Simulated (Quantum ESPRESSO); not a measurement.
# 1T-SnI2, 1 layer, stepped through biaxial strain, part 4 of 7

Wanted: a table for 1T-SnI2, 1 layer against biaxial strain, and what can be fitted to it.

Quantum ESPRESSO 7.5; plane-wave DFT, PBE, GBRV ultrasoft pseudopotentials.

So far. Step 2 (Variable-cell relaxation of the reference):  The last row is no step: it is a fresh SCF in the final cell with a new plane-wave basis, +14 meV from the row before, a sign that the cell is biased by the basis (Pulay stress). Step 3 (Relaxation with pw.x, -4 %): The relaxation lowers the energy by 12 meV an atom.

## Step 6: Bands along a path, -4 %

Bands along a path place the edges.

m0.bands.in reads:

```
&control
  prefix = 'm0.bands'
  outdir = './out'
  pseudo_dir = './pseudo'
  calculation = 'bands'
/
&system
  ibrav = 0
  nat = 3
  ntyp = 2
  ecutwfc = 40
  ecutrho = 200
  occupations = 'smearing'
  smearing = 'fd'
  degauss = 0.002
  nbnd = 20
/
&electrons
  conv_thr = 1e-07
  mixing_beta = 0.4
  electron_maxstep = 120
  mixing_mode = 'plain'
/
ATOMIC_SPECIES
  I   126.9045  i_pbe_v1.uspp.F.UPF
  Sn  118.7100  sn_pbe_v1.4.uspp.F.UPF
CELL_PARAMETERS angstrom
  4.32686041248000 0.00000000000000 0.00000000000000
  -2.16343020672000 3.74717103552000 0.00000000000000
  0.00000000000000 0.00000000000000 16.78885438200000
ATOMIC_POSITIONS crystal
  I   0.666666666700 0.333333333300 0.382271726100
  Sn  0.000000000000 0.000000000000 0.500000000000
  I   0.333333333300 0.666666666700 0.617728273900
K_POINTS crystal_b
4
  0.0000000000 0.0000000000 0.0000000000 12
  0.5000000000 0.0000000000 0.0000000000 12
  0.3333333333 0.3333333333 0.0000000000 12
  0.0000000000 0.0000000000 0.0000000000 1
```

Run with:

```
$ cp -r out/m0.scf.save out/m0.bands.save
$ cp out/m0.scf.xml out/m0.bands.xml
$ OMP_NUM_THREADS=1 mpirun -n 4 pw.x -nk 4 -in m0.bands.in > m0.bands.out
```

Log:

```text
[banner, memory and clock lines left out]
Program PWSCF v.7.5 starts

          URL

     Atomic positions and unit cell read from directory:
     ./out/m0.bands.save/

     Message from routine setup:
     using ibrav=0 with symmetry is DISCOURAGED, use correct ibrav instead

     G-vector sticks info

     bravais-lattice index     =            0
     lattice parameter (alat)  =       8.1766  a.u.
     unit-cell volume          =    1836.9362 (a.u.)^3
     number of atoms/cell      =            3
     number of atomic types    =            2
     number of electrons       =        28.00
     number of Kohn-Sham states=           20
     kinetic-energy cutoff     =      40.0000  Ry
     charge density cutoff     =     200.0000  Ry
     Exchange-correlation=  SLA  PW   PBX  PBC
                           (   1   4   3   4   0   0   0)

     celldm(1)=   8.176581  celldm(2)=   0.000000  celldm(3)=   0.000000
     celldm(4)=   0.000000  celldm(5)=   0.000000  celldm(6)=   0.000000

     crystal axes: (cart. coord. in units of alat)
               a(1) = (   1.000000   0.000000   0.000000 )
               a(2) = (  -0.500000   0.866025   0.000000 )
               a(3) = (   0.000000   0.000000   3.880147 )

     reciprocal axes: (cart. coord. in units 2 pi/alat)
               b(1) = (  1.000000  0.577350 -0.000000 )
               b(2) = (  0.000000  1.154701  0.000000 )
               b(3) = (  0.000000 -0.000000  0.257722 )

     PseudoPot. # 1 for I  read from file:
     ./pseudo/i_pbe_v1.uspp.F.UPF
     Pseudo is Ultrasoft + core correction, Zval =  7.0
     Generated by new atomic code, or converted to UPF format
     Using radial grid of  893 points,  6 beta functions with:
                l(1) =   0
                l(2) =   0
                l(3) =   1
                l(4) =   1
                l(5) =   2
                l(6) =   2
     Q(r) pseudized with  8 coefficients,  rinner =    1.500   1.500   1.500
                                                       1.500   1.500

     PseudoPot. # 2 for Sn read from file:
     ./pseudo/sn_pbe_v1.4.uspp.F.UPF
     Pseudo is Ultrasoft + core correction, Zval = 14.0
     Generated by new atomic code, or converted to UPF format
     Using radial grid of  891 points,  6 beta functions with:
                l(1) =   0
                l(2) =   0
                l(3) =   1
                l(4) =   1
                l(5) =   2
                l(6) =   2
     Q(r) pseudized with  8 coefficients,  rinner =    1.350   1.350   1.350
                                                       1.350   1.350

     atomic species   valence    mass     pseudopotential
     I                 7.00   126.90450     I ( 1.00)
     Sn               14.00   118.71000     Sn( 1.00)

     12 Sym. Ops., with inversion, found

   Cartesian axes

     site n.     atom                  positions (alat units)
         1        I      tau(   1) = (   0.5000000   0.2886751   1.4832705  )
         2        Sn     tau(   2) = (   0.0000000   0.0000000   1.9400735  )
         3        I      tau(   3) = (  -0.0000000   0.5773503   2.3968765  )

     number of k points=    37  Fermi-Dirac smearing, width (Ry)=  0.0020
                       cart. coord. in units 2pi/alat
        k(    1) = (   0.0000000   0.0000000   0.0000000), wk =   0.0540541
        k(    2) = (   0.0416667   0.0240563   0.0000000), wk =   0.0540541
        k(    3) = (   0.0833333   0.0481125   0.0000000), wk =   0.0540541
        k(    4) = (   0.1250000   0.0721688   0.0000000), wk =   0.0540541
        k(    5) = (   0.1666667   0.0962250   0.0000000), wk =   0.0540541
        k(    6) = (   0.2083333   0.1202813   0.0000000), wk =   0.0540541
        k(    7) = (   0.2500000   0.1443376   0.0000000), wk =   0.0540541
        k(    8) = (   0.2916667   0.1683938   0.0000000), wk =   0.0540541
        k(    9) = (   0.3333333   0.1924501   0.0000000), wk =   0.0540541
        k(   10) = (   0.3750000   0.2165064   0.0000000), wk =   0.0540541
        k(   11) = (   0.4166667   0.2405626   0.0000000), wk =   0.0540541
        k(   12) = (   0.4583333   0.2646189   0.0000000), wk =   0.0540541
        k(   13) = (   0.5000000   0.2886751   0.0000000), wk =   0.0540541
        k(   14) = (   0.4861111   0.3127314   0.0000000), wk =   0.0540541
        k(   15) = (   0.4722222   0.3367877   0.0000000), wk =   0.0540541
        k(   16) = (   0.4583333   0.3608439   0.0000000), wk =   0.0540541
        k(   17) = (   0.4444444   0.3849002   0.0000000), wk =   0.0540541
        k(   18) = (   0.4305556   0.4089564   0.0000000), wk =   0.0540541
        k(   19) = (   0.4166667   0.4330127   0.0000000), wk =   0.0540541
        k(   20) = (   0.4027778   0.4570690   0.0000000), wk =   0.0540541
        k(   21) = (   0.3888889   0.4811252   0.0000000), wk =   0.0540541
        k(   22) = (   0.3750000   0.5051815   0.0000000), wk =   0.0540541
        k(   23) = (   0.3611111   0.5292377   0.0000000), wk =   0.0540541
        k(   24) = (   0.3472222   0.5532940   0.0000000), wk =   0.0540541
        k(   25) = (   0.3333333   0.5773503   0.0000000), wk =   0.0540541
        k(   26) = (   0.3055556   0.5292377   0.0000000), wk =   0.0540541
        k(   27) = (   0.2777778   0.4811252   0.0000000), wk =   0.0540541
        k(   28) = (   0.2500000   0.4330127   0.0000000), wk =   0.0540541
        k(   29) = (   0.2222222   0.3849002   0.0000000), wk =   0.0540541
        k(   30) = (   0.1944444   0.3367877   0.0000000), wk =   0.0540541
        k(   31) = (   0.1666667   0.2886751   0.0000000), wk =   0.0540541
        k(   32) = (   0.1388889   0.2405626   0.0000000), wk =   0.0540541
        k(   33) = (   0.1111111   0.1924501   0.0000000), wk =   0.0540541
        k(   34) = (   0.0833333   0.1443376   0.0000000), wk =   0.0540541
        k(   35) = (   0.0555556   0.0962250   0.0000000), wk =   0.0540541
        k(   36) = (   0.0277778   0.0481125   0.0000000), wk =   0.0540541
        k(   37) = (   0.0000000   0.0000000   0.0000000), wk =   0.0540541

     Dense  grid:    87935 G-vectors     FFT dimensions: (  40,  40, 144)

     Smooth grid:    62947 G-vectors     FFT dimensions: (  36,  36, 128)

     Check: negative core charge=   -0.000002

     The potential is recalculated from file :
     ./out/m0.bands.save/charge-density

     negative rho (up, down):  4.458E-05 0.000E+00
     Starting wfcs are   17 randomized atomic wfcs +    3 random wfcs

     Band Structure Calculation
     Davidson diagonalization with overlap

     ethr =  3.57E-10,  avg # of iterations = 66.8

     End of band structure calculation

          k = 0.0000 0.0000 0.0000 (  7845 PWs)   bands (ev):

[...]
k = 0.2083 0.1203 0.0000 (  7834 PWs)   bands (ev):

   -22.3306 -22.3249 -22.3165 -22.3140 -22.3130 -13.6067 -13.2748  -7.5985
    -3.8170  -3.4417  -3.0697  -2.9078  -2.3378  -1.4040   1.2475   1.9327
     2.0353   4.0388   4.1910   4.5813

          k = 0.2500 0.1443 0.0000 (  7832 PWs)   bands (ev):

   -22.3312 -22.3234 -22.3175 -22.3141 -22.3121 -13.5354 -13.2330  -7.6185
    -4.1164  -3.5979  -3.0852  -3.0283  -2.3843  -1.5394   1.2521   1.9804
     2.1327   4.0449   4.2539   4.6047

          k = 0.2917 0.1684 0.0000 (  7840 PWs)   bands (ev):

   -22.3319 -22.3219 -22.3185 -22.3143 -22.3111 -13.4596 -13.1919  -7.6497
    -4.3834  -3.7510  -3.1392  -3.0633  -2.4330  -1.7084   1.2694   2.0122
     2.1392   3.8933   4.4178   4.7970

          k = 0.3333 0.1925 0.0000 (  7848 PWs)   bands (ev):

   -22.3326 -22.3205 -22.3193 -22.3144 -22.3102 -13.3839 -13.1551  -7.6903
    -4.6108  -3.8660  -3.2357  -3.0406  -2.4790  -1.8805   1.2877   2.0294
     2.0868   3.7305   4.6359   5.0468

          k = 0.3750 0.2165 0.0000 (  7830 PWs)   bands (ev):

   -22.3333 -22.3200 -22.3194 -22.3145 -22.3095 -13.3132 -13.1261  -7.7348
    -4.7935  -3.9367  -3.3143  -3.0319  -2.5187  -2.0300   1.3010   2.0124
     2.0360   3.5916   4.8933   5.3172

          k = 0.4167 0.2406 0.0000 (  7846 PWs)   bands (ev):

   -22.3338 -22.3206 -22.3186 -22.3145 -22.3089 -13.2532 -13.1077  -7.7755
    -4.9274  -3.9700  -3.3722  -3.0410  -2.5491  -2.1391   1.3084   1.9435
     2.0366   3.4864   5.1844   5.5877

          k = 0.4583 0.2646 0.0000 (  7864 PWs)   bands (ev):

   -22.3342 -22.3209 -22.3181 -22.3144 -22.3085 -13.2107 -13.0999  -7.8040
    -5.0091  -3.9797  -3.4076  -3.0586  -2.5682  -2.2019   1.3116   1.8967
     2.0352   3.4207   5.5010   5.8272

          k = 0.5000 0.2887 0.0000 (  7858 PWs)   bands (ev):

   -22.3343 -22.3210 -22.3179 -22.3144 -22.3084 -13.1946 -13.0986  -7.8143
    -5.0366  -3.9808  -3.4196  -3.0675  -2.5747  -2.2218   1.3123   1.8803
     2.0345   3.3983   5.7682   5.8808

          k = 0.4861 0.3127 0.0000 (  7854 PWs)   bands (ev):

   -22.3342 -22.3209 -22.3180 -22.3145 -22.3084 -13.1934 -13.0980  -7.8136
    -5.0322  -3.9809  -3.4483  -3.0662  -2.5907  -2.2006   1.3280   1.8884
     2.0228   3.4195   5.7737   5.8850

          k = 0.4722 0.3368 0.0000 (  7842 PWs)   bands (ev):

   -22.3339 -22.3209 -22.3182 -22.3146 -22.3084 -13.1898 -13.0962  -7.8116
    -5.0191  -3.9816  -3.5269  -3.0623  -2.6365  -2.1448   1.3713   1.9139
     1.9898   3.4827   5.7898   5.8972

          k = 0.4583 0.3608 0.0000 (  7850 PWs)   bands (ev):

   -22.3335 -22.3207 -22.3186 -22.3147 -22.3084 -13.1840 -13.0934  -7.8084
    -4.9973  -3.9842  -3.6386  -3.0563  -2.7059  -2.0709   1.4318   1.9403
     1.9597   3.5877   5.8160   5.9169

          k = 0.4444 0.3849 0.0000 (  7862 PWs)   bands (ev):

   -22.3329 -22.3205 -22.3191 -22.3149 -22.3084 -13.1762 -13.0897  -7.8044
    -4.9670  -3.9907  -3.7675  -3.0486  -2.7899  -1.9944   1.4961   1.8811
     2.0287   3.7337   5.8512   5.9430

          k = 0.4306 0.4090 0.0000 (  7870 PWs)   bands (ev):

   -22.3322 -22.3203 -22.3197 -22.3152 -22.3085 -13.1665 -13.0856  -7.8000
    -4.9284  -4.0042  -3.9014  -3.0401  -2.8782  -1.9261   1.5529   1.8196
     2.1194   3.9196   5.8933   5.9736

          k = 0.4167 0.4330 0.0000 (  7874 PWs)   bands (ev):

   -22.3313 -22.3204 -22.3200 -22.3155 -22.3085 -13.1555 -13.0815  -7.7957
    -4.8817  -4.0320  -4.0281  -3.0319  -2.9607  -1.8722   1.5975   1.7621
     2.2233   4.1434   5.9379   6.0059

          k = 0.4028 0.4571 0.0000 (  7854 PWs)   bands (ev):

   -22.3304 -22.3211 -22.3197 -22.3159 -22.3086 -13.1434 -13.0777  -7.7918
    -4.8273  -4.1531  -4.0655  -3.0284  -3.0253  -1.8351   1.6302   1.7136
     2.3276   4.4021   5.9718   6.0352

          k = 0.3889 0.4811 0.0000 (  7856 PWs)   bands (ev):

   -22.3295 -22.3220 -22.3193 -22.3162 -22.3086 -13.1307 -13.0749  -7.7888
    -4.7659  -4.2603  -4.1172  -3.0756  -3.0219  -1.8139   1.6524   1.6772
     2.4202   4.6908   5.9765   6.0551

          k = 0.3750 0.5052 0.0000 (  7840 PWs)   bands (ev):

   -22.3285 -22.3229 -22.3189 -22.3166 -22.3086 -13.1180 -13.0736  -7.7869
    -4.6982  -4.3507  -4.1809  -3.1006  -3.0234  -1.8057   1.6540   1.6655
     2.4926   5.0017   5.9839   6.0577

          k = 0.3611 0.5292 0.0000 (  7850 PWs)   bands (ev):

   -22.3275 -22.3238 -22.3186 -22.3170 -22.3086 -13.1058 -13.0745  -7.7860
    -4.6260  -4.4221  -4.2505  -3.1054  -3.0314  -1.8057   1.6439   1.6700
     2.5414   5.3182   6.0111   6.0385

          k = 0.3472 0.5533 0.0000 (  7864 PWs)   bands (ev):

   -22.3265 -22.3247 -22.3182 -22.3174 -22.3087 -13.0946 -13.0781  -7.7858
    -4.5542  -4.4734  -4.3159  -3.0941  -3.0473  -1.8091   1.6451   1.6665
     2.5678   5.5934   6.0159   6.0480

          k = 0.3333 0.5774 0.0000 (  7884 PWs)   bands (ev):

   -22.3256 -22.3256 -22.3178 -22.3178 -22.3087 -13.0850 -13.0850  -7.7859
    -4.5046  -4.5046  -4.3502  -3.0711  -3.0711  -1.8111   1.6556   1.6556
     2.5755   5.7021   6.0496   6.0496

          k = 0.3056 0.5292 0.0000 (  7848 PWs)   bands (ev):

   -22.3272 -22.3240 -22.3185 -22.3171 -22.3087 -13.1104 -13.0724  -7.7839
    -4.5553  -4.5099  -4.2269  -3.1370  -3.0051  -1.7984   1.6181   1.6932
     2.5536   5.5418   5.7794   5.9571

          k = 0.2778 0.4811 0.0000 (  7848 PWs)   bands (ev):

   -22.3286 -22.3229 -22.3189 -22.3166 -22.3087 -13.1531 -13.0713  -7.7735
    -4.6082  -4.4522  -4.0316  -3.2051  -2.9324  -1.7571   1.5773   1.7342
     2.5040   5.3181   5.4090   5.6940

          k = 0.2500 0.4330 0.0000 (  7836 PWs)   bands (ev):

   -22.3296 -22.3222 -22.3191 -22.3161 -22.3089 -13.2133 -13.0837  -7.7508
    -4.5949  -4.3547  -3.8278  -3.2375  -2.8683  -1.6924   1.5565   1.7584
     2.4391   5.0714   5.1129   5.4413

          k = 0.2222 0.3849 0.0000 (  7828 PWs)   bands (ev):

   -22.3302 -22.3221 -22.3190 -22.3157 -22.3094 -13.2884 -13.1096  -7.7165
    -4.5055  -4.2406  -3.6332  -3.1998  -2.8185  -1.6142   1.5696   1.7512
     2.3644   4.7975   4.9137   5.2559

          k = 0.1944 0.3368 0.0000 (  7838 PWs)   bands (ev):

   -22.3305 -22.3225 -22.3187 -22.3152 -22.3101 -13.3738 -13.1470  -7.6764
    -4.3394  -4.1175  -3.4670  -3.0815  -2.7762  -1.5301   1.6113   1.7078
     2.2862   4.5965   4.6949   5.1666

          k = 0.1667 0.2887 0.0000 (  7838 PWs)   bands (ev):

   -22.3305 -22.3234 -22.3180 -22.3148 -22.3111 -13.4636 -13.1925  -7.6385
    -4.1022  -3.9700  -3.3508  -2.9054  -2.7245  -1.4456   1.6358   1.6535
     2.2121   4.4555   4.4648   4.9320

          k = 0.1389 0.2406 0.0000 (  7832 PWs)   bands (ev):

   -22.3303 -22.3245 -22.3171 -22.3144 -22.3122 -13.5516 -13.2418  -7.6097
    -3.8063  -3.7770  -3.2941  -2.7116  -2.6509  -1.3676   1.5549   1.6561
     2.1387   4.2420   4.3273   4.8348

          k = 0.1111 0.1925 0.0000 (  7827 PWs)   bands (ev):

   -22.3300 -22.3258 -22.3160 -22.3140 -22.3133 -13.6319 -13.2900  -7.5928
    -3.5284  -3.4857  -3.2657  -2.5637  -2.5372  -1.3139   1.4958   1.5952
     2.0370   4.0374   4.1994   4.9184

          k = 0.0833 0.1443 0.0000 (  7841 PWs)   bands (ev):

   -22.3297 -22.3271 -22.3150 -22.3142 -22.3137 -13.6995 -13.3326  -7.5865
    -3.3548  -3.2302  -3.0526  -2.4802  -2.4041  -1.3167   1.4605   1.4913
     1.8973   3.8576   4.1103   5.0754

          k = 0.0556 0.0962 0.0000 (  7853 PWs)   bands (ev):

   -22.3295 -22.3282 -22.3149 -22.3142 -22.3135 -13.7506 -13.3660  -7.5867
    -3.3670  -2.9044  -2.7267  -2.4078  -2.3178  -1.4043   1.2484   1.5529
     1.7761   3.7085   4.0608   4.9559

          k = 0.0278 0.0481 0.0000 (  7843 PWs)   bands (ev):

   -22.3293 -22.3290 -22.3153 -22.3136 -22.3134 -13.7823 -13.3871  -7.5889
    -3.3839  -2.5991  -2.5008  -2.3305  -2.2758  -1.5575   1.0338   1.6428
     1.7078   3.6024   4.0347   4.8580

          k = 0.0000 0.0000 0.0000 (  7845 PWs)   bands (ev):

   -22.3292 -22.3292 -22.3155 -22.3134 -22.3134 -13.7931 -13.3944  -7.5901
    -3.3904  -2.4425  -2.4425  -2.2727  -2.2727  -1.6537   0.9419   1.6866
     1.6866   3.5621   4.0261   4.8214

     XML data file, pseudopotentials, collected wavefunctions

                                        0.00s GPU  (     530 calls)
```

Run time: 32 s. Hardware: 4 MPI ranks of Arm Neoverse V1, shared host; peak memory 0.37 GiB.

Numbers from this step:

```
valence top, on the run's zero       : -1.314 eV
conduction bottom, on the run's zero : 0.9419 eV
gap by band count                    : 2.256 eV
```

Band numbers count within the set of bands kept for display. The electronic bands at the labelled points (eV, zero at the highest filled level of the SCF mesh; v1 is the highest filled band, c1 the lowest empty one):

```
  point     v4     v3     v2     v1    c1    c2    c3    c4
      Γ  -1.11  -0.94  -0.94  -0.32  2.28  3.02  3.02  4.90
halfway  -1.75  -1.70  -1.05  -0.21  2.59  3.31  3.47  5.38
      M  -2.09  -1.73  -1.24  -0.89  2.65  3.21  3.37  4.73
halfway  -2.69  -1.70  -1.63  -0.54  2.93  3.10  3.56  5.48
      K  -3.02  -1.74  -1.74  -0.48  2.99  2.99  3.91  7.04
halfway  -2.02  -1.57  -1.39  -0.11  2.97  2.99  3.55  5.79
      Γ  -1.11  -0.94  -0.94  -0.32  2.28  3.02  3.02  4.90
```

Along this path the valence top lies between K and Γ and the conduction bottom at Γ.

(Continued in part 5 of 7.)

[Logs are printed without paths, hosts, clocks, repeated set-up lines and the standing remarks that a program may print on its own settings, such as how far it seeks lower states.]

[Hosts, paths, dates, database ids (printed as entryN), source tags and the programs' standing remarks are cut or masked in the printed files.]

[Maps of the electrostatic potential energy from the unnamed code leave out the sawtooth potential of an applied field or a dipole correction, so their vacuum need not be flat; planar profiles and work functions include it.]
